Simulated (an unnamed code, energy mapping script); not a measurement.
# TiI2 in the CdI2 structure: exchange couplings from total energies

Wanted: the magnetic order of TiI2 in the CdI2 structure, its couplings and an estimate of its ordering temperature, by PBE+U (3 eV).

Calculated with the unnamed code; PBE with U = 3 eV on Ti d, ortho-atomic projectors; plane waves, U on orthogonalised atomic orbitals unless named otherwise, collinear spin, no spin–orbit coupling.

### Step 1. Starting point

It takes space group P-3m1 (No. 164, trigonal). Conventional cell: a = 4.215 Å, b = 4.215 Å, c = 6.684 Å, α = 90.00°, β = 90.00°, γ = 120.00°. Nearest to Ti lie 6 I at 2.94 Å. I has 3 Ti at 2.94 Å nearest. CdI2 prototype, lattice guessed from radii. Farther neighbours and most contacts between anions are not listed.

This cell was built for the study (CdI2 prototype, lattice guessed from radii), not taken from an experiment; the compound need not form in this structure.

The cell was relaxed beforehand in the unnamed code under PBE with U = 3 eV on Ti d, ortho-atomic projectors, D3(BJ) dispersion, from parallel moments.

The U corrects the self-interaction that lets semilocal functionals spread d and f electrons too far. Its value here is typed, not computed.

### Step 2. Which atoms carry moments

One run in the crystal's own cell, under PBE with U = 2.7 eV on Ti d, ortho-atomic projectors, shows which elements keep a moment. Transition or f elements with 0.3 μB or more enter the spin model; moments induced on other atoms do not.

input.yaml reads:

```yaml
crystal:
  lattice:
    - [4.214663936, 0.0, 0.0]
    - [-2.107331968, 3.650006037, 0.0]
    - [0.0, 0.0, 6.684390875]
  atoms:
    - { symbol: Ti, position: [0.0, 0.0, 0.0], spin: 1.0 }
    - { symbol: I, position: [0.333333333, 0.666666667, 0.247926619] }
    - { symbol: I, position: [0.666666667, 0.333333333, 0.752073381] }
magnetization:
  spin_polarized: true
kpoints:
  mp_grid: { grid: [7, 7, 4] }
hamiltonian:
  xc: pbe
  hubbard:
    sites: [{ species: Ti, l: d, u_eff: 2.7 }]
    projectors: ortho-atomic
scf:
  occupations: { method: fermi_dirac, width: 0.05 }
output:
  eigenvalues: true
```

On the command line:

```
dft run input.yaml --threads 4 --pin off --max-ram 8192MiB --backend cpu --events-out ev --progress --plain --runs-dir out
```

Numbers of over 12 decimals in the logs are rounded to 6 here.

The log of the run:

```text
Engine: dft, aarch64-unknown-linux-gnu
Pseudopotentials: kind: paw
Pseudopotential: Ti, paw, valence charge 12, recommended cutoff 420 eV (normal), Ti.paw
Pseudopotential: I, paw, valence charge 17, recommended cutoff 420 eV (normal), I.paw
Functional definition: PBE
  parameter kappa = 0.804
  parameter beta = 0.066725
  exchange = pbe_x(kappa = kappa, mu = beta*pi^2/3)
  correlation = pbe_c(beta = beta)
Crystal: 3 atoms, lattice volume = 102.830 Å³
Basis set: ecut = 420 eV, 2009 PW (Γ)
Bands: 29, of which v1, the nominal top of the filled ones, is band 23 counted from 1 (22 counted from 0)
Symmetry: 12 space group operations
Space group: P-3m1 (ITA 164), of the structure as read, at distance tolerance 4.7e-5 Å
Magnetic group: BNS 164.85 (UNI 1315), of the structure as read, at distance tolerance 4.7e-5 Å
k-points: 28 of 196
Non-local potential: Ti, projectors of the file, l = 0: 3, l = 1: 2, l = 2: 3, l = 3: 1
Non-local potential: I, projectors of the file, l = 0: 2, l = 1: 2, l = 2: 2, l = 3: 2
PAW form: soft (Blöchl's): semilocal exchange-correlation on the pseudo side does not see the compensation charge
PAW one-centre angular grid: Ti, 590 points (default); XC on 64 Gauss nodes
PAW one-centre angular grid: I, 590 points (default); XC on 64 Gauss nodes
Initial density: superposition of atomic densities (chi_scale 0.1, normalization cell, long waves kept (reshape's long-wave potential 0.06 eV rms))
Starting moments: Σ|m| = 1 μB on 1 of 3 sites
Initial wavefunctions: pseudopotential atomic-orbital guess
Functional: x = pbe(κ = 0.804, μ = 0.219515), c = pbe(β = 0.066725)
SCF iter   1: F=—  HF=-17527.009272 eV  |F-HF|=—  |Δ(HF+E_count)|=         —  Δρ=6.94e-2 (↑6.94e-2 ↓2.04e-2)  dr2=1.89e1  dr2_m=8.44e-1  M=2.007 μB ∫|m|=2.545 μB  β_m=1.00  ethr=3.10e-3  ⟨swp⟩=6.6  Hψ=7886  notcnv=0
preconditioner: auto → Kerker (q_TF=auto, 2.386 Å⁻¹)  [metal: Δε(μ)=0.007 eV  Ē_g=6.765 eV  σ=0.050 eV  W_gap=0.03  n_scr=22 (ndim 8)  ℏωp=15.5 eV  f_vac=0.060  D(μ)=5.74/eV (n_scr^D=54)]
spin=Collinear: Kerker preconditioning applied to the charge; magnetization (m = ρ↑ − ρ↓) channel mixes plain (no charge-response kernel on spin).
SCF iter   2: F=—  HF=-17525.666094 eV  |F-HF|=—  |Δ(HF+E_count)|=    1.34e0  Δρ=1.69e-2 (↑1.69e-2 ↓1.48e-2)  dr2=3.16e0  dr2_m=3.64e-2  M=2.000 μB ∫|m|=2.415 μB  β_m=1.00  ethr=3.10e-3  ⟨swp⟩=3.8  Hψ=3885  notcnv=0  defer=2
SCF iter   3: F=—  HF=-17525.622080 eV  |F-HF|=—  |Δ(HF+E_count)|=   4.40e-2  Δρ=1.50e-2 (↑1.50e-2 ↓7.55e-3)  dr2=1.10e0  dr2_m=3.08e-2  M=2.000 μB ∫|m|=2.313 μB  β_m=1.00  ethr=3.10e-3  ⟨swp⟩=2.9  Hψ=2255  notcnv=0  defer=2
[...]
SCF iter  17: F=—  HF=-17526.305457 eV  |F-HF|=—  |Δ(HF+E_count)|=   1.43e-7  Δρ=8.20e-6 (↑8.20e-6 ↓6.68e-6)  dr2=4.01e-7  dr2_m=5.84e-9  M=2.000 μB ∫|m|=2.122 μB  β_m=0.93  ethr=4.18e-9  ⟨swp⟩=3.0  Hψ=2842  notcnv=0  defer=44
SCF iter  18: F=-17526.305457 eV  HF=-17526.305457 eV  |F-HF|=2.11e-8  |Δ(HF+E_count)|=  1.16e-10  Δρ=3.64e-6 (↑3.64e-6 ↓2.47e-6)  dr2=8.39e-8  dr2_m=1.89e-9  M=2.000 μB ∫|m|=2.122 μB  ethr=2.17e-10  ⟨swp⟩=5.5  Hψ=6790  notcnv=0
SCF 1 converged in 18 iterations: F = -17526.305457 eV  dr2 = 8.39e-8
[...]
Symmetry: 4 space group operations
k-points: 60 of 196
[...]
Starting moments: Σ|m| = 1 μB on 1 of 3 sites; this step starts from the density that it was given
[...]
spin=Collinear: Resta preconditioning applied to the charge; magnetization (m = ρ↑ − ρ↓) channel mixes plain (no charge-response kernel on spin).
[...]
SCF 2 converged in 4 iterations: F = -17526.305457 eV  dr2 = 3.64e-8
an SCF along what the orbitals of the run's state read of its open shells (or to have them read: on a GPU, or by another smearing), with 8 of the crystal's symmetry operations given up (60 k-points in place of 28), reached no lower state that the run goes on to. This is no proof of a minimum
SCF converged after 18 iterations
Magnetization: 2.0000 μB (24.0000 up, 22.0000 down)
Absolute magnetization: 2.1228 μB (∫|ρ↑−ρ↓|, with the PAW one-centre terms)
Spin contamination: 0.0096 ħ² per cell (⟨S²⟩ above its minimum at these occupations)
Per-site moments (μB) at R_I (Å): [(1.711670, 1.214430), (-0.019176, 1.214430), (-0.019176, 1.214430)]
Free energy (F): -17526.305457 eV
Harris-Foulkes:  -17526.305457 eV  (|F-HF|=2.11e-8)
Internal energy: -17526.305457 eV  (E = F + TS)
E sigma→0 (E₀):  -17526.305457 eV
Fermi energy:    7.971627 eV
--- Per-component energies (eV) ---
  E_band       = -967.076611
  E_kinetic    = 648.729988
  E_local      = -5226.292540  (includes V_loc(G=0)·N_el)
  E_nonlocal   = -167.451050
  E_hartree    = 2582.908704
  E_xc         = -352.331029
  E_vxc        = -377.385892  (∫ρ·V_xc dr)
  E_hubbard    = 0.895966  (on-site DFT+U / exact-exchange correction)
  E_vhub       = -1.842357  (the Hubbard potential's part of the band-sum identity)
  E_paw        = -10683.427092  (= ΣΔE_a)
  E_vpaw       = -1008.655576  (= ΣTr[D̂ρ^β])
  E_aug_tail   = 0.000099  (compensation charges beyond the density's cutoff)
  E_ewald      = -4329.338504
  E_smearing   = -0.000000  (= −TS)
  E_closure    = -0.000000  (closes the sum)
  Σ components = -17526.305457   (vs F -17526.305457, Δ=0.00e0)
--- Band table (eV; the first three rows and the last of 56) ---
  k-point 0 ↑: bands = [... 19 lower, 5.7573, 5.7573, 6.0021, 6.0021, 6.0210, 9.0446, 9.9804, 9.9804, ... 2 higher]
  k-point 1 ↑: bands = [... 19 lower, 5.3101, 5.6861, 5.6861, 5.9973, 5.9973, 9.0453, 10.0651, 10.0651, ... 2 higher]
  k-point 2 ↑: bands = [... 19 lower, 4.7857, 5.6088, 5.6088, 5.9925, 5.9925, 9.0407, 10.1541, 10.1541, ... 2 higher]
  k-point 27 ↓: bands = [... 19 lower, 4.0176, 5.0543, 5.0881, 10.0628, 10.7078, 10.7901, 11.0507, 11.1989, ... 2 higher]
Occupation matrices written to <dir>
```

Run time: 23 s. Hardware: 4 threads of Arm Neoverse V1, shared host; peak memory 1.1 GiB.

The column dr2 measures how far the density is from self-consistency, as an energy; F and HF (Harris–Foulkes) agree once it is small.

Spin moment in the sphere by atom:

```
atom  spin moment in the sphere (μB)
 Ti1                            1.71
  I2                           -0.02
  I3                           -0.02
```

The run ends ferromagnetic; Ti carries the moments.

### Step 3. One set of occupation matrices for all orders

A corrected shell can settle in several orbital fillings. One parallel run, with an occupation width a fifth wider than the orders use, therefore is to supply the occupation matrices. All orders start from them.

input.yaml: that of step 2 with these lines changed.

```diff
@@ -16,6 +16,6 @@
   hubbard:
-    sites: [{ species: Ti, l: d, u_eff: 2.7 }]
+    sites: [{ species: Ti, l: d, u_eff: 3.0 }]
     projectors: ortho-atomic
 scf:
-  occupations: { method: fermi_dirac, width: 0.05 }
+  occupations: { method: fermi_dirac, width: 0.06 }
 output:
```

The log of the run:

```text
[...]
Crystal: 3 atoms, lattice volume = 102.830 Å³
Basis set: ecut = 420 eV, 2009 PW (Γ)
Bands: 29, of which v1, the nominal top of the filled ones, is band 23 counted from 1 (22 counted from 0)
Symmetry: 12 space group operations
[...]
k-points: 28 of 196
[...]
Starting moments: Σ|m| = 1 μB on 1 of 3 sites
[...]
SCF iter   1: F=—  HF=-17526.657849 eV  |F-HF|=—  |Δ(HF+E_count)|=         —  Δρ=6.79e-2 (↑6.79e-2 ↓1.95e-2)  dr2=1.77e1  dr2_m=8.41e-1  M=2.005 μB ∫|m|=2.549 μB  β_m=1.00  ethr=3.10e-3  ⟨swp⟩=6.6  Hψ=7893  notcnv=0
[...]
SCF iter  10: F=—  HF=-17526.187451 eV  |F-HF|=—  |Δ(HF+E_count)|=   1.61e-2  Δρ=6.73e-4 (↑6.73e-4 ↓4.15e-4)  dr2=1.89e-4  dr2_m=1.82e-4  M=2.000 μB ∫|m|=2.152 μB  β_m=0.30  ethr=1.30e-6  ⟨swp⟩=2.0  Hψ=2615  notcnv=0  defer=44
[...]
spin-set hold released at iteration 10 (site moments contracting): the magnetisation degrees of freedom join the quasi-Newton model from the next iteration; the mixer history was flushed
SCF iter  11: F=—  HF=-17526.195833 eV  |F-HF|=—  |Δ(HF+E_count)|=   8.38e-3  Δρ=6.77e-4 (↑6.77e-4 ↓2.98e-4)  dr2=2.07e-4  dr2_m=1.71e-4  M=2.000 μB ∫|m|=2.146 μB  β_m=0.65  ethr=4.11e-7  ⟨swp⟩=2.6  Hψ=2786  notcnv=0  defer=44
[...]
SCF iter  17: F=-17526.207213 eV  HF=-17526.207213 eV  |F-HF|=1.02e-8  |Δ(HF+E_count)|=   5.08e-8  Δρ=2.23e-6 (↑2.23e-6 ↓1.97e-6)  dr2=3.90e-8  dr2_m=4.95e-10  M=2.000 μB ∫|m|=2.122 μB  ethr=2.17e-10  ⟨swp⟩=7.1  Hψ=5859  notcnv=0
SCF 1 converged in 17 iterations: F = -17526.207213 eV  dr2 = 3.90e-8
[...]
Symmetry: 4 space group operations
k-points: 60 of 196
[...]
SCF 2 converged in 4 iterations: F = -17526.207213 eV  dr2 = 4.30e-8
[...]
SCF converged after 17 iterations
Magnetization: 2.0000 μB (24.0000 up, 22.0000 down)
Absolute magnetization: 2.1232 μB (∫|ρ↑−ρ↓|, with the PAW one-centre terms)
[...]
Per-site moments (μB) at R_I (Å): [(1.715610, 1.214430), (-0.019322, 1.214430), (-0.019322, 1.214430)]
Free energy (F): -17526.207213 eV
[...]
Internal energy: -17526.207213 eV  (E = F + TS)
E sigma→0 (E₀):  -17526.207213 eV
Fermi energy:    7.953329 eV
[...]
--- Band table (eV; the first three rows and the last of 56) ---
  k-point 0 ↑: bands = [... 19 lower, 5.7637, 5.7637, 5.8336, 5.8336, 6.0291, 9.1448, 10.0403, 10.0403, ... 2 higher]
  k-point 1 ↑: bands = [... 19 lower, 5.3188, 5.6925, 5.6925, 5.8297, 5.8297, 9.1423, 10.1244, 10.1244, ... 2 higher]
  k-point 2 ↑: bands = [... 19 lower, 4.7938, 5.6155, 5.6155, 5.8254, 5.8254, 9.1361, 10.2129, 10.2129, ... 2 higher]
  k-point 27 ↓: bands = [... 19 lower, 4.0237, 5.0714, 5.1053, 10.1659, 10.7736, 10.8827, 11.1177, 11.2981, ... 2 higher]
Occupation matrices written to <dir>
```

The job ended after 21 s (4 threads; peak memory 1.1 GiB; 81 s of CPU time).

This step gave:

```yaml
final_state: ferromagnetic
electrons_in_the_corrected_shells: 2.676 e
largest_moment: 1.716 μB
```

### Step 4. Order 1: parallel, cell A of 6 atoms

The parallel order is the zero of energy for this cell and mesh.

input.yaml reads:

```yaml
crystal:
  lattice:
    - [-4.214663936, 0.0, 0.0]
    - [0.0, 0.0, -6.684390875]
    - [0.0, -7.300012074, 0.0]
  atoms:
    - { symbol: Ti, position: [0.5, 0.0, 0.5], spin: 1.0 }
    - { symbol: Ti, position: [0.0, 0.0, 0.0], spin: 1.0 }
    - { symbol: I, position: [0.500000001, 0.752073381, 0.166666666] }
    - { symbol: I, position: [0.0, 0.752073381, 0.666666666] }
    - { symbol: I, position: [0.0, 0.247926619, 0.333333334] }
    - { symbol: I, position: [0.499999999, 0.247926619, 0.833333334] }
magnetization:
  spin_polarized: true
kpoints:
  mp_grid: { grid: [6, 4, 4] }
hamiltonian:
  xc: pbe
  hubbard:
    sites:
      - { species: Ti, l: d, u_eff: 3.0 }
      - { site: 0, l: d, u_eff: 3.0, starting_ns: [{ spin: up, occupation_matrix: ti1_major }, { spin: down, occupation_matrix: ti1_minor }] }
      - { site: 1, l: d, u_eff: 3.0, starting_ns: [{ spin: up, occupation_matrix: ti1_major }, { spin: down, occupation_matrix: ti1_minor }] }
    projectors: ortho-atomic
    occupation_matrices:
      ti1_major:
        matrix:
          - [0.045, 0.0, 0.0, 0.0, 0.0]
          - [0.0, 0.568, 0.0, 0.0, -0.412]
          - [0.0, 0.0, 0.568, -0.412, 0.0]
          - [0.0, 0.0, -0.412, 0.577, 0.0]
          - [0.0, -0.412, 0.0, 0.0, 0.577]
      ti1_minor:
        matrix:
          - [0.031, 0.0, 0.0, 0.0, 0.0]
          - [0.0, 0.092, 0.0, 0.0, 0.048]
          - [0.0, 0.0, 0.092, 0.048, 0.0]
          - [0.0, 0.0, 0.048, 0.063, 0.0]
          - [0.0, 0.048, 0.0, 0.0, 0.063]
scf:
  occupations: { method: fermi_dirac, width: 0.05 }
output:
  eigenvalues: true
  write_density: true
  write_potential: true
  elf: true
  volumetric_format: npy
```

The log of the run:

```text
[...]
Crystal: 6 atoms, lattice volume = 205.659 Å³
Basis set: ecut = 420 eV, 4009 PW (Γ)
Bands: 57, of which v1, the nominal top of the filled ones, is band 46 counted from 1 (45 counted from 0)
Symmetry: 8 space group operations
[...]
k-points: 40 of 96
[...]
Starting moments: Σ|m| = 2 μB on 2 of 6 sites
[...]
SCF iter   1: F=—  HF=-35055.508992 eV  |F-HF|=—  |Δ(HF+E_count)|=         —  Δρ=6.45e-2 (↑6.45e-2 ↓1.96e-2)  dr2=2.87e1  dr2_m=1.58e0  M=4.001 μB ∫|m|=4.400 μB  β_m=1.00  ethr=3.10e-3  ⟨swp⟩=7.9  Hψ=20040  notcnv=0  defer=16
[...]
SCF iter  13: F=-35052.414351 eV  HF=-35052.414351 eV  |F-HF|=9.44e-8  |Δ(HF+E_count)|=   2.54e-7  Δρ=2.40e-6 (↑2.40e-6 ↓1.69e-6)  dr2=4.13e-8  dr2_m=1.65e-9  M=4.000 μB ∫|m|=4.243 μB  ethr=1.09e-10  ⟨swp⟩=13.9  Hψ=18650  notcnv=0
SCF 1 converged in 13 iterations: F = -35052.414351 eV  dr2 = 4.13e-8
[...]
SCF converged after 13 iterations
Magnetization: 4.0000 μB (48.0000 up, 44.0000 down)
Absolute magnetization: 4.2454 μB (∫|ρ↑−ρ↓|, with the PAW one-centre terms)
[...]
Per-site moments (μB) at R_I (Å): [(1.715607, 1.214430), (1.715607, 1.214430), (-0.019323, 1.214430), (-0.019323, 1.214430), (-0.019323, 1.214430), (-0.019323, 1.214430)]
Free energy (F): -35052.414351 eV
[...]
Internal energy: -35052.414351 eV  (E = F + TS)
E sigma→0 (E₀):  -35052.414351 eV
Fermi energy:    7.949904 eV
[...]
--- Specified on-site occupations, and those of the state reported ---
  electrons in the specified blocks: 5.3520 specified, 5.3526 found
  site 0 (l=d) ↓: largest change of an orbital's occupation 0.0008; electrons 0.3410 specified, 0.3403 found; spectral distance 0.0009
[...]
site 0 (l=d) ↑: largest change of an orbital's occupation 0.0007; electrons 2.3350 specified, 2.3360 found; spectral distance 0.0011
[...]
--- Band table (eV; the first three rows and the last of 80) ---
  k-point 0 ↑: bands = [... 42 lower, 5.7638, 5.8336, 5.8337, 5.9956, 6.0292, 6.7072, 9.1447, 9.3626, ... 7 higher]
  k-point 1 ↑: bands = [... 42 lower, 5.3430, 5.8652, 6.0318, 6.0670, 6.1942, 6.6457, 9.2402, 9.3808, ... 7 higher]
  k-point 2 ↑: bands = [... 42 lower, 5.4794, 5.4794, 6.0796, 6.0796, 6.4735, 6.4735, 9.3335, 9.3335, ... 7 higher]
  k-point 39 ↓: bands = [... 42 lower, 5.0146, 5.0146, 9.7041, 9.7041, 10.6885, 10.6885, 10.7365, 10.7365, ... 7 higher]
Occupation matrices written to <dir>
```

It took 27 s on 4 threads; peak memory 1.1 GiB.

Spin moment in the sphere by atom:

| atom | spin moment in the sphere (μB) |
| --- | --- |
| Ti1 | 1.72 |
| Ti2 | 1.72 |
| I3 | -0.02 |
| I4 | -0.02 |
| I5 | -0.02 |
| I6 | -0.02 |

The run ends ferromagnetic.

Spin density in the bc plane at fractional x = 0.000, with atoms of Ti and I within 0.2 Å of it.

Ten even steps from '0' (0.0 e/Å³) to '9' (1.3 e/Å³), each cell a mean:
```
8500000000000000004
4410000000000000000
1100000000000000000
0000000000000000000
0000000000000000000
0000000000000000000
0000000000000000000
0000000000000000000
0000000000000000000
0000000000000000000
0000000000000000000
0000000000000000000
0000000000000000000
0000000000000000000
0000000000000000000
0000000000000000000
0000000000000000000
1000000000000000012
4100000000000000027
9300000000000000017
```
Columns run along b (6.7 Å), rows up along c (7.3 Å). Atoms in or near the plane, at fractional coordinates: Ti at (0.00, 0.00), I at (0.75, 0.67), I at (0.25, 0.33).

ELF in the bc plane at fractional x = 0.000, with atoms of Ti and I within 0.2 Å of it. It is the smooth field of the valence electrons, not physical close to the nuclei.

Values, 11 rows by 16 columns, each cell a mean:
```
0.50 0.67 0.19 0.05 0.05 0.03 0.02 0.01 0.01 0.04 0.11 0.17 0.16 0.08 0.27 0.43
0.24 0.33 0.19 0.11 0.07 0.04 0.02 0.01 0.11 0.43 0.64 0.70 0.71 0.61 0.34 0.13
0.19 0.08 0.07 0.05 0.04 0.02 0.01 0.05 0.44 0.76 0.70 0.56 0.50 0.61 0.70 0.55
0.28 0.05 0.02 0.02 0.02 0.01 0.01 0.11 0.64 0.76 0.60 0.29 0.29 0.36 0.60 0.65
0.18 0.09 0.17 0.26 0.28 0.23 0.10 0.05 0.39 0.74 0.69 0.54 0.47 0.56 0.66 0.54
0.17 0.45 0.63 0.65 0.67 0.70 0.62 0.26 0.07 0.30 0.58 0.64 0.63 0.59 0.43 0.19
0.44 0.67 0.57 0.39 0.37 0.55 0.73 0.71 0.22 0.03 0.06 0.12 0.13 0.10 0.06 0.11
0.51 0.66 0.52 0.29 0.31 0.47 0.71 0.76 0.32 0.03 0.01 0.02 0.02 0.02 0.03 0.13
0.26 0.60 0.71 0.65 0.63 0.70 0.75 0.56 0.11 0.02 0.02 0.04 0.06 0.09 0.12 0.12
0.26 0.16 0.30 0.54 0.61 0.55 0.39 0.14 0.02 0.01 0.03 0.06 0.09 0.14 0.37 0.51
0.27 0.49 0.12 0.05 0.08 0.06 0.03 0.01 0.00 0.01 0.02 0.04 0.04 0.04 0.45 0.51
```
Columns run along b (6.7 Å), rows up along c (7.3 Å). Atoms in or near the plane, at fractional coordinates: Ti at (0.00, 0.00), I at (0.75, 0.67), I at (0.25, 0.33).

(Continued in part 2 of 3.)

[Logs and program files are shortened in this print: banners, set-up blocks, solver, clock and traceback lines can be left out without a mark of their own.]

[Logs are printed without paths, hosts, clocks, repeated set-up lines and the standing remarks that a program may print on its own settings, such as how far it seeks lower states.]

[Hosts, paths, dates, database ids (printed as entryN), source tags and the programs' standing remarks are cut or masked in the printed files.]

[Where a cell is said to come from a database of computed structures, the database is the Materials Project.]
